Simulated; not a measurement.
# How fast states decay through LiCaBr3, part 2 of 3

Wanted: the relaxed cell of LiCaBr3, its band edges and its decay constants. It is built by putting Li for Rb in the RbCaBr3 structure of space group Cm, with the volume rescaled by atomic radii. The parent structure comes from the Materials Project.

PBE DFT, plane waves, PAW files (the session's first sound run).

So far. Step 2 (Cell and atoms at rest): The largest force component on a free atom ends at 0.0040 eV/Å.

The structure was built from a prototype and need not be the compound's stable phase.

**3. The bulk crystal and its band edges**

The energy window and the wavevectors of the next steps follow from the band edges, so these are searched first, off the mesh as well.

input.yaml reads:

```yaml
crystal:
  lattice:
    - [4.2133791495, -3.9891740447, -0.1565221688]
    - [4.2133791495, 3.9891740447, -0.1565221688]
    - [-0.2304673696, 0.0, 5.7990397982]
  atoms:
    - { symbol: Li, position: [0.8333976026, 0.8333976026, 1.1527559014] }
    - { symbol: Ca, position: [0.5223477576, 0.5223477576, 0.463834644] }
    - { symbol: Br, position: [0.5558274853, 1.0280025858, 0.4307838656] }
    - { symbol: Br, position: [0.5557035687, 0.5557035687, 0.9585517235] }
    - { symbol: Br, position: [1.0280025858, 0.5558274853, 0.4307838656] }
kpoints:
  mp_grid: { grid: [4, 4, 4] }
  band_path: { path: [VBM, CBM], npoints: 30 }
scf:
  occupations: { method: fixed }
hamiltonian:
  xc: pbe
output:
  eigenvalues: true
  write_potential: true
  write_density: true
  volumetric_format: npy
  elf: true
```

Run with:

```sh
dft run input.yaml --threads 2 --pin off --max-ram 4096MiB --backend cpu --events-out ev --progress --plain --runs-dir out
```

Numbers of over 12 decimals in the logs are rounded to 6 here.

Output:

```text
[...]
Crystal: 5 atoms, lattice volume = 194.652 Å³
Basis set: ecut = 420 eV, 3803 PW (Γ)
Bands: 22, of which v1, the nominal top of the filled ones, is band 17 counted from 1 (16 counted from 0)
Symmetry: 2 space group operations
[...]
k-points: 24 of 64 (time reversal used)
[...]
SCF iter   1: F=—  HF=-10379.821697 eV  |F-HF|=—  |Δ(HF+E_count)|=         —  Δρ=7.47e-4  dr2=3.02e-3  ethr=1.77e-3  ⟨swp⟩=7.0  Hψ=2794  notcnv=0  defer=61
[...]
SCF iter   6: F=-10379.822208 eV  HF=-10379.822208 eV  |F-HF|=7.43e-9  |Δ(HF+E_count)|=   1.68e-7  Δρ=1.70e-6  dr2=5.80e-9  ethr=2.94e-10  ⟨swp⟩=13.0  Hψ=2997  notcnv=0
SCF 1 converged in 6 iterations: F = -10379.822208 eV  dr2 = 5.80e-9
[...]
NSCF: frozen V_eff on 68 k-points
[...]
WARN: The input density's exchange-correlation potential varies sharply where the density is thin. Do not read a vacuum level from v_tot or v_xc, or from such a field of the output density. On a cell that repeats whose density bears no net charge and no dipole along the vacuum's axis use v_es (v_loc + v_h of the components); under efield.dipole_correction with no amplitude use v_es + v_field, which holds any external [...]
SCF converged after 6 iterations
Free energy (F): -10379.822208 eV
[...]
Internal energy: -10379.822208 eV  (E = F + TS)
E sigma→0 (E₀):  -10379.822208 eV
Fermi energy:    -0.106851 eV
[...]
--- Band table (eV; the first three rows and the last of 24) ---
  k-point 0: bands = [... 13 lower, -0.8430, -0.5250, -0.5243, -0.4645, 4.0629, 4.5514, 4.6880, 4.6893, ... 1 higher]
  k-point 1: bands = [... 13 lower, -1.0567, -0.7066, -0.6684, -0.4967, 4.4830, 4.7033, 4.8677, 5.0454, ... 1 higher]
  k-point 2: bands = [... 13 lower, -1.2102, -0.8455, -0.7682, -0.5058, 4.6529, 5.1583, 5.1917, 5.4617, ... 1 higher]
  k-point 23: bands = [... 13 lower, -1.5324, -0.4271, -0.4259, -0.1069, 5.2050, 5.8634, 5.8644, 5.9670, ... 1 higher]
```

The job ended after 30 s (2 threads of Arm Neoverse V2, shared host; peak memory 0.45 GiB).

The column dr2 measures how far the density is from self-consistency, as an energy; F and HF (Harris–Foulkes) agree once it is small.

Numbers from this step:

```
free energy         : -10379.8222 eV
Fermi energy        : -0.1069 eV
gap on the k-mesh   : 4.170 eV
gap on path         : 4.170 eV, by band count; negative where bands overlap
direct gap on path  : 4.527 eV
edge places on path : 0, 0.9568 1/A along the path
```

The electronic bands at the labelled points (eV, zero at the Fermi level (highest filled level under fixed occupations); v1 is the highest filled band, c1 the lowest empty one):

| point | v4 | v3 | v2 | v1 | c1 | c2 | c3 | c4 |
| --- | --- | --- | --- | --- | --- | --- | --- | --- |
| VBM | -1.43 | -0.32 | -0.32 | 0.00 | 5.31 | 5.97 | 5.97 | 6.07 |
| halfway | -1.19 | -0.67 | -0.57 | -0.32 | 4.90 | 5.23 | 5.37 | 5.71 |
| CBM | -0.74 | -0.42 | -0.42 | -0.36 | 4.17 | 4.66 | 4.79 | 4.80 |

Electrostatic potential energy in the ac plane of the cell as run, not the conventional one, at fractional y = 0.522, with atoms of Ca and Br within 0.2 Å of it. With pseudopotentials it is smooth inside the atoms' cores, unlike the true potential.

Ten even steps from '0' (-71 eV) to '9' (6 eV), each cell a mean:
```
9999998300169999
9999998510389999
9999999866899999
9999999999999999
9999999989999999
9999998777899999
4579987423689997
0048986201589972
0038986202589961
1269997545789973
7799998888899998
9999999999999999
9999999999999999
9999999865799999
9999998500279999
```
Columns run along a (5.8 Å; values clipped at the 3rd and 97th percentile), rows up along c (5.8 Å). Atoms in or near the plane, at fractional coordinates: Ca at (0.52, 0.46), Br at (0.56, 0.96), Br at (0.03, 0.43).

ELF in the ac plane of the cell as run, not the conventional one, at fractional y = 0.522, with atoms of Ca and Br within 0.2 Å of it. It is the smooth field of the valence electrons, not physical close to the nuclei.

Ten even steps from '_' (0.00) to '@' (0.88), each cell a mean:
```
______..++%%@@%%..__++@@@@**::__
________==%%@@@@++==%%@@%%++..__
________::**%%@@@@@@@@%%**::____
::::..____::++##%%%%##++::____..
####++::______........______--**
@@@@%%##::__..==**++::____--##@@
@@@@@@%%==..++@@@@@@##::..**@@@@
::--@@@@++..%%@@%%@@@@--::%%@@##
__..%%@@++..##@@@@@@%%::::%%@@==
++##@@@@==__==%%@@%%==__--%%@@%%
@@@@@@##--____::--::____..++%%@@
@@%%##==..____..::----::__::++%%
++++--____::++%%@@@@%%**::__..--
....____..++%%@@@@@@@@@@**::____
________--##@@@@==::##@@%%++..__
```
Columns run along a (5.8 Å), rows up along c (5.8 Å). Atoms in or near the plane, at fractional coordinates: Ca at (0.52, 0.46), Br at (0.56, 0.96), Br at (0.03, 0.43).

Valence density in the ac plane of the cell as run, not the conventional one, at fractional y = 0.522, with atoms of Ca and Br within 0.2 Å of it. It is the smooth field of the valence electrons, not physical close to the nuclei.

Values in e/Å³, 15 rows by 16 columns, each cell a mean:
```
0.0 0.0 0.0 0.0 0.1 0.2 0.6 1.1 0.6 0.5 1.0 0.8 0.3 0.1 0.0 0.0
0.0 0.0 0.0 0.0 0.0 0.2 0.5 1.0 1.1 1.0 1.1 0.6 0.2 0.1 0.0 0.0
0.0 0.0 0.0 0.0 0.0 0.1 0.3 0.6 0.9 0.9 0.6 0.3 0.1 0.0 0.0 0.0
0.0 0.0 0.0 0.0 0.0 0.1 0.1 0.2 0.3 0.3 0.2 0.1 0.1 0.0 0.0 0.0
0.1 0.1 0.1 0.1 0.0 0.0 0.1 0.1 0.2 0.2 0.1 0.1 0.0 0.0 0.1 0.1
0.4 0.4 0.3 0.1 0.1 0.1 0.1 0.4 0.7 0.6 0.2 0.1 0.0 0.1 0.2 0.3
1.0 1.0 0.7 0.3 0.1 0.1 0.5 2.1 3.6 2.8 1.0 0.2 0.1 0.2 0.4 0.8
0.8 1.0 1.0 0.6 0.2 0.2 1.2 4.3 6.4 5.2 2.0 0.4 0.2 0.3 0.8 1.1
0.4 0.7 1.1 0.6 0.2 0.2 1.1 3.8 5.7 4.3 1.5 0.3 0.2 0.4 0.9 1.0
1.0 1.1 0.9 0.4 0.2 0.1 0.4 1.4 2.1 1.4 0.5 0.1 0.1 0.3 0.7 1.1
0.8 0.7 0.4 0.2 0.1 0.1 0.1 0.2 0.3 0.2 0.1 0.1 0.1 0.2 0.4 0.7
0.3 0.2 0.1 0.1 0.0 0.0 0.1 0.1 0.2 0.2 0.1 0.1 0.1 0.1 0.1 0.2
0.1 0.1 0.0 0.0 0.0 0.1 0.1 0.2 0.4 0.4 0.3 0.2 0.1 0.1 0.1 0.1
0.0 0.0 0.0 0.0 0.0 0.1 0.3 0.6 1.0 1.0 0.8 0.4 0.2 0.1 0.0 0.0
0.0 0.0 0.0 0.0 0.0 0.2 0.5 1.0 1.0 0.9 1.1 0.8 0.3 0.1 0.0 0.0
```
Columns run along a (5.8 Å), rows up along c (5.8 Å). Atoms in or near the plane, at fractional coordinates: Ca at (0.52, 0.46), Br at (0.56, 0.96), Br at (0.03, 0.43).

The searched edges give 4.17 eV, as on the mesh.

**4. Complex bands**

This step: PBE DFT, plane waves, PAW files; complex bands by layer matching along the plane's normal.

The same crystal is laid in a cell whose first two vectors span the (010) plane (indices of the standard conventional cell, whose axes can be ordered otherwise than in the bulk input). At fixed energy and wavevector in the plane the solver finds all kz, real and complex. A few wavevectors are listed, (0, 0) and (-0.5, 0) in units of the plane's reciprocal vectors; the slowest state needn't be among them.

input.yaml reads:

```yaml
crystal:
  lattice:
    - [5.803617647, 0.0, 0.0]
    - [-0.647432278, 8.407680039, 0.0]
    - [-0.323716139, 4.203840019, 3.989174045]
  atoms:
    - { symbol: Li, position: [0.1527559014, 0.8333976026, 0.0] }
    - { symbol: Ca, position: [0.463834644, 0.5223477576, 0.0] }
    - { symbol: Br, position: [0.4307838656, 0.5558274853, 0.4721751005] }
    - { symbol: Br, position: [0.9585517235, 0.5557035687, 0.0] }
    - { symbol: Br, position: [0.4307838656, 0.0280025858, 0.5278248995] }
kpoints:
  mp_grid: { grid: [4, 6, 6] }
scf:
  occupations: { method: fixed }
hamiltonian:
  xc: pbe
output:
  eigenvalues: true
  transmission:
    leads: [[0, 0]]
    kpoints: [[0.0, 0.0], [-0.5, 0.0]]
    e_range: [-1.0, 5.17]
    de: 0.1
```

Output:

```text
[...]
Crystal: 5 atoms, lattice volume = 194.652 Å³
Basis set: ecut = 420 eV, 3803 PW (Γ)
Bands: 22, of which v1, the nominal top of the filled ones, is band 17 counted from 1 (16 counted from 0)
Symmetry: 2 space group operations
[...]
k-points: 47 of 144 (time reversal used)
[...]
SCF iter   1: F=—  HF=-10379.821872 eV  |F-HF|=—  |Δ(HF+E_count)|=         —  Δρ=7.47e-4  dr2=3.03e-3  ethr=1.77e-3  ⟨swp⟩=7.0  Hψ=5400  notcnv=0  defer=118
[...]
SCF iter   6: F=-10379.822308 eV  HF=-10379.822308 eV  |F-HF|=7.24e-9  |Δ(HF+E_count)|=   1.73e-7  Δρ=1.72e-6  dr2=5.85e-9  ethr=2.94e-10  ⟨swp⟩=13.4  Hψ=5959  notcnv=0
SCF 1 converged in 6 iterations: F = -10379.822308 eV  dr2 = 5.85e-9
[...]
transmission: 8 of 16 steps passed
transmission: 16 of 16 steps passed
SCF converged after 6 iterations
Free energy (F): -10379.822308 eV
[...]
Internal energy: -10379.822308 eV  (E = F + TS)
E sigma→0 (E₀):  -10379.822308 eV
Fermi energy:    -0.106906 eV
[...]
--- Band table (eV; the first three rows and the last of 47) ---
  k-point 0: bands = [... 13 lower, -0.8431, -0.5251, -0.5244, -0.4645, 4.0613, 4.5514, 4.6881, 4.6894, ... 1 higher]
  k-point 1: bands = [... 13 lower, -0.8920, -0.8316, -0.6206, -0.5508, 4.4229, 4.7909, 4.8264, 4.9845, ... 1 higher]
  k-point 2: bands = [... 13 lower, -1.1005, -0.9052, -0.8132, -0.4760, 4.9729, 5.1653, 5.4072, 5.4778, ... 1 higher]
  k-point 46: bands = [... 13 lower, -1.2983, -0.7916, -0.6499, -0.3131, 5.0844, 5.3639, 5.6583, 5.8068, ... 1 higher]
--- Transmission ---
  basis      : 429 plane waves across, 8 finite elements along
  points     : 2, as listed
  energies   : 62 from -1.000000 to 5.100000 eV about the Fermi level, 0.100000 eV apart; the leads are filled to 2.084119 eV, and channels, transmission and decay are at 2.100000 eV
  crystal 0  : Ca1Br3Li1, at the sites [0, 0], period 3.9892 Å: whole cells are its period
    offset         : up to 0.0000 Å between an atom of the period and one for which it stands
    channels       : 0.000000e0 a spin
    conductance    : none, the energies end too early or step too widely for 300 K: set another output.transmission.e_range or a lower de, or, where they end at an eighth of basis.ecutwfc, a higher one
    slowest decay  : 0.3323 /Å at (0.0000, 0.0000)
```

The job ended after 3.9 min (2 threads; peak memory 1.5 GiB).

Numbers from this step:

```
free energy                                               : -10379.8223 eV
gap on the k-mesh                                         : 4.168 eV
level to which the leads are filled                       : 2.084 eV from the Fermi level
decay constant at the filling level, zone centre          : 0.3323 Å⁻¹
decay constant at the filling level, slowest listed point : 0.3323 Å⁻¹
```

K parallel (0, 0); values up to 1.5 1/Å, a degenerate pair printed once or twice; energies at which all values exceed this have no row. The Im kz of the slowest decaying states by energy, zero at the highest filled level on the SCF mesh:

| energy (eV) | decay 1 (Å⁻¹) | decay 2 (Å⁻¹) | decay 3 (Å⁻¹) | decay 4 (Å⁻¹) |
| --- | --- | --- | --- | --- |
| -1.000 | 0.0581 | 0.0779 | 0.217 | 0.468 |
| -0.500 | 0.110 | 0.468 | 0.578 | 0.848 |
| 0.000 | 0.202 | 0.213 | 0.370 | 0.453 |
| 0.500 | 0.282 | 0.337 | 0.478 | 0.577 |
| 1.000 | 0.316 | 0.396 | 0.523 | 0.658 |
| 1.500 | 0.331 | 0.430 | 0.541 | 0.671 |
| 2.000 | 0.333 | 0.448 | 0.543 | 0.648 |
| 2.500 | 0.323 | 0.457 | 0.533 | 0.616 |
| 3.000 | 0.299 | 0.458 | 0.508 | 0.571 |
| 3.500 | 0.253 | 0.453 | 0.462 | 0.509 |
| 4.000 | 0.146 | 0.381 | 0.421 | 0.441 |
| 4.500 | 0.210 | 0.267 | 0.325 | 0.354 |
| 5.000 | 0.278 | 0.394 | 0.526 | 0.547 |

K parallel (-0.5, 0); values up to 1.5 1/Å, a degenerate pair printed once or twice; energies at which all values exceed this have no row. The Im kz of the slowest decaying states by energy, zero at the highest filled level on the SCF mesh:

| energy (eV) | decay 1 (Å⁻¹) | decay 2 (Å⁻¹) | decay 3 (Å⁻¹) | decay 4 (Å⁻¹) |
| --- | --- | --- | --- | --- |
| -1.00 | 0.244 | 0.338 | 0.468 | 0.910 |
| -0.70 | 0.106 | 0.210 | 0.520 | 0.880 |
| -0.40 | 0.545 | 0.862 | 1.02 | 1.15 |
| -0.10 | 0.204 | 0.240 | 0.457 | 0.596 |
| 0.00 | 0.00172 | 0.227 | 0.288 | 0.567 |
| 0.20 | 0.238 | 0.263 | 0.375 | 0.601 |
| 0.50 | 0.299 | 0.323 | 0.480 | 0.609 |
| 0.80 | 0.323 | 0.367 | 0.555 | 0.614 |
| 1.10 | 0.340 | 0.396 | 0.609 | 0.615 |
| 1.40 | 0.350 | 0.415 | 0.614 | 0.648 |
| 1.70 | 0.357 | 0.429 | 0.609 | 0.676 |
| 2.00 | 0.359 | 0.439 | 0.602 | 0.692 |
| 2.40 | 0.357 | 0.446 | 0.589 | 0.692 |
| 2.70 | 0.351 | 0.447 | 0.576 | 0.676 |
| 3.00 | 0.342 | 0.446 | 0.560 | 0.652 |
| 3.30 | 0.330 | 0.443 | 0.541 | 0.623 |
| 3.60 | 0.313 | 0.436 | 0.519 | 0.583 |
| 3.90 | 0.291 | 0.427 | 0.492 | 0.530 |
| 4.20 | 0.261 | 0.415 | 0.458 | 0.468 |
| 4.50 | 0.213 | 0.391 | 0.397 | 0.411 |
| 4.80 | 0.291 | 0.320 | 0.364 | 0.418 |
| 5.10 | 0.141 | 0.263 | 0.285 | 0.383 |

At the listed wavevectors the last open channel is at -0.10 eV and the next at +4.20 eV on the grid. At +2.10 eV, the grid energy nearest the filling level (the middle of the gap on the SCF mesh), the slowest state at the listed wavevectors decays with κ = 0.332 Å⁻¹, its amplitude falling by e over 3.0 Å. Through 1 nm of this crystal that state's transmission falls by exp(−2 × 0.332 Å⁻¹ × 10 Å) = 0.0013.

**5. Decay over the two-dimensional zone**

The listed points could miss the slowest state, so one energy near mid-gap is solved on a mesh of 8×8.

Edit input.yaml of step 4 so:

```diff
@@ -19,6 +19,2 @@
   eigenvalues: true
-  transmission:
-    leads: [[0, 0]]
-    kpoints: [[0.0, 0.0], [-0.5, 0.0]]
-    e_range: [-1.0, 5.17]
-    de: 0.1
+  transmission: { leads: [[0, 0]], kmesh: [8, 8], e_range: [2.08, 2.09], de: 0.05 }
```

Output:

```text
[...]
Crystal: 5 atoms, lattice volume = 194.652 Å³
Basis set: ecut = 420 eV, 3803 PW (Γ)
Bands: 22, of which v1, the nominal top of the filled ones, is band 17 counted from 1 (16 counted from 0)
Symmetry: 2 space group operations
[...]
k-points: 47 of 144 (time reversal used)
[...]
SCF iter   1: F=—  HF=-10379.821872 eV  |F-HF|=—  |Δ(HF+E_count)|=         —  Δρ=7.47e-4  dr2=3.03e-3  ethr=1.77e-3  ⟨swp⟩=7.0  Hψ=5400  notcnv=0  defer=118
[...]
SCF iter   6: F=-10379.822308 eV  HF=-10379.822308 eV  |F-HF|=7.24e-9  |Δ(HF+E_count)|=   1.73e-7  Δρ=1.72e-6  dr2=5.85e-9  ethr=2.94e-10  ⟨swp⟩=13.4  Hψ=5959  notcnv=0
SCF 1 converged in 6 iterations: F = -10379.822308 eV  dr2 = 5.85e-9
[...]
transmission: 28 of 238 steps passed
transmission: 56 of 238 steps passed
[...]
transmission: 238 of 238 steps passed
SCF converged after 6 iterations
Free energy (F): -10379.822308 eV
[...]
Internal energy: -10379.822308 eV  (E = F + TS)
E sigma→0 (E₀):  -10379.822308 eV
Fermi energy:    -0.106906 eV
[...]
--- Band table (eV; the first three rows and the last of 47) ---
  k-point 0: bands = [... 13 lower, -0.8431, -0.5251, -0.5244, -0.4645, 4.0613, 4.5514, 4.6881, 4.6894, ... 1 higher]
  k-point 1: bands = [... 13 lower, -0.8920, -0.8316, -0.6206, -0.5508, 4.4229, 4.7909, 4.8264, 4.9845, ... 1 higher]
  k-point 2: bands = [... 13 lower, -1.1005, -0.9052, -0.8132, -0.4760, 4.9729, 5.1653, 5.4072, 5.4778, ... 1 higher]
  k-point 46: bands = [... 13 lower, -1.2983, -0.7916, -0.6499, -0.3131, 5.0844, 5.3639, 5.6583, 5.8068, ... 1 higher]
--- Transmission ---
  basis      : 429 plane waves across, 7 finite elements along
  points     : 34, standing for a mesh of 8 x 8
  energies   : 1 from 2.080000 to 2.080000 eV about the Fermi level; the leads are filled to 2.084119 eV, and channels, transmission and decay are at 2.080000 eV
  crystal 0  : Ca1Br3Li1, at the sites [0, 0], period 3.9892 Å: whole cells are its period
[...]
channels       : 0.000000e0 a spin
    conductance    : none, crystal 0 has no channel at the energies, or these end too early or step too widely for 300 K: set another output.transmission.e_range or a lower de, or, where they end at an eighth of basis.ecutwfc, a higher one
    slowest decay  : 0.3326 /Å at (0.0000, 0.0000)
```

Run time: 4 min. Hardware: 2 threads; peak memory 1.3 GiB.

This step gave:

```yaml
least_decay_constant_on_the_mesh: 0.3326 Å⁻¹
```

Slowest decay constant (1/Å; 0 where a channel is open) over k1 and k2. At 2.0800 eV from the Fermi level.

Ten even steps from '_' (0.333) to '@' (0.410):
```
################
++++++======++++
==----::..::----
----::______::--
==----::..::----
++++++======++++
################
@@@@@@@@@@@@@@@@
```
Columns: k1 (b1) from -0.5 to 0.375; rows upwards: k2 (b2) from -0.5 to 0.375.

The least value on the mesh is 0.333 Å⁻¹ at +2.08 eV. At that energy the listed points give about 0.333 Å⁻¹ by interpolation, so the mesh holds no clearly slower state.

(Continued in part 3 of 3.)

[Logs are printed without paths, hosts, clocks, repeated set-up lines and the standing remarks that a program may print on its own settings, such as how far it seeks lower states.]

[Hosts, paths, dates, database ids (printed as entryN), source tags and the programs' standing remarks are cut or masked in the printed files.]
